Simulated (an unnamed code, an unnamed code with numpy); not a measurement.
## ZnCd3Te4 (ordered alloy, x = 0.25, cubic ordering, run in its primitive cell, cell built by hand): Seebeck coefficient, 600 K against p-type doping, fitted and tested on a withheld row

The structure was built from a prototype and need not be the compound's stable phase.

System: ZnCd3Te4 (ordered alloy, x = 0.25, cubic ordering, run in its primitive cell, cell built by hand), 1 Zn, 3 Cd and 4 Te in the cell, space group P-43m. Cell as run: a = 6.446, b = 6.446, c = 6.446 Å, angles 90.0, 90.0, 90.0°, 8 atoms.

Method: DFT r2SCAN, scalar-relativistic, plane waves, PAW; PAW set soft_1 (unnamed code). Settings shared by all rows: cutoff 500 eV. The valence top is 3-fold degenerate, so holes have several branches whose masses depend on direction. Spin–orbit coupling, left out here, would split a branch off, which lowers the hole density of states and the p-type Seebeck coefficient. Semilocal functionals usually give gaps that are too small, and light masses that are too light along with them. Spin–orbit coupling is left out, which can shift and split bands of the heavier elements.

Boltzmann transport in rigid bands with a constant relaxation time, without phonon drag. Mean of the diagonal.

Computed values, one withheld:

```tsv
p-type doping (cm⁻³)	Seebeck coefficient, 600 K (μV/K)
1.000e17	862.0
1.000e18	663.6
3.000e18	569.1
1.000e19	465.7
3.000e19	?
1.000e20	272.4
3.000e20	189.1
1.000e21	115.8
```

**Question.** Choose a law, fit it, and give the withheld Seebeck coefficient, 600 K (p-type doping = 3.000e19 cm⁻³).

**Law.** For a non-degenerate semiconductor the Seebeck coefficient moves by (k/e) ln 10 = 198 μV/K for each decade of carriers, a straight line in log10 n. Only rows with |S| over 200 μV/K (a picked bound, near the onset of degeneracy) and past any maximum of |S| are used. In symbols, S = c0 + c1 log10 n, with Seebeck coefficient, 600 K in μV/K.

**Fit.** Least squares on 5 rows: the means are 18.4954 for log10 n and 566.56 for the value; the sums about the means are Sxx = 5.00042 and Sxy = -983.408. So c1 = Sxy/Sxx = -196.665 and c0 = 566.56 − c1 × 18.4954 = 4203.96.

```tsv
p-type doping (cm⁻³)	log10 n	computed	fit	computed − fit
1.000e17	17	862.0	860.66	1.34
1.000e18	18	663.6	663.99	-0.39
3.000e18	18.477	569.1	570.18	-1.08
1.000e19	19	465.7	467.33	-1.63
1.000e20	20	272.4	270.66	1.74
```

The slope is -197 μV/K a decade, 99 % of the non-degenerate 198.

**Prediction.** At p-type doping = 3.000e19 cm⁻³, log10 n = 19.477, so the law predicts 373.52 μV/K. The computed value is 372.2 μV/K, 1.32 below the prediction (0.4 % of it). The row lies between fitted rows, so this is an interpolation. The miss is about equal to the rms residual of the fit, 1.33.

Measured cost of this study's runs, whether or not they are used above (unnamed code, r2SCAN, ZnCd3Te4, 8 atoms, k-mesh 4×4×4, cutoff 500 eV), all on 4 threads of Intel Xeon at 2.50GHz (Skylake/Cascade Lake), shared host:

| run | dense mesh | runs | wall time |
| --- | --- | --- | --- |
| SCF | – | 1 | 19 s |
| cell relaxation | – | 2 | 81 to 96 s each |
| SCF, dense-mesh levels and bands, from a saved state | 8×8×8 | 1 | 86 s |
| SCF and states at listed k-points, from a saved state | – | 1 | 4.1 min |

Each time is that of one step. Some steps read the files of earlier runs, which need not all be listed here.

[Launcher and loader lines and one remark on files are left out of these logs.]

[Logs are printed without paths, hosts, clocks, repeated set-up lines and the standing remarks that a program may print on its own settings, such as how far it seeks lower states.]

[Hosts, paths, dates, database ids (printed as entryN), source tags and the programs' standing remarks are cut or masked in the printed files.]
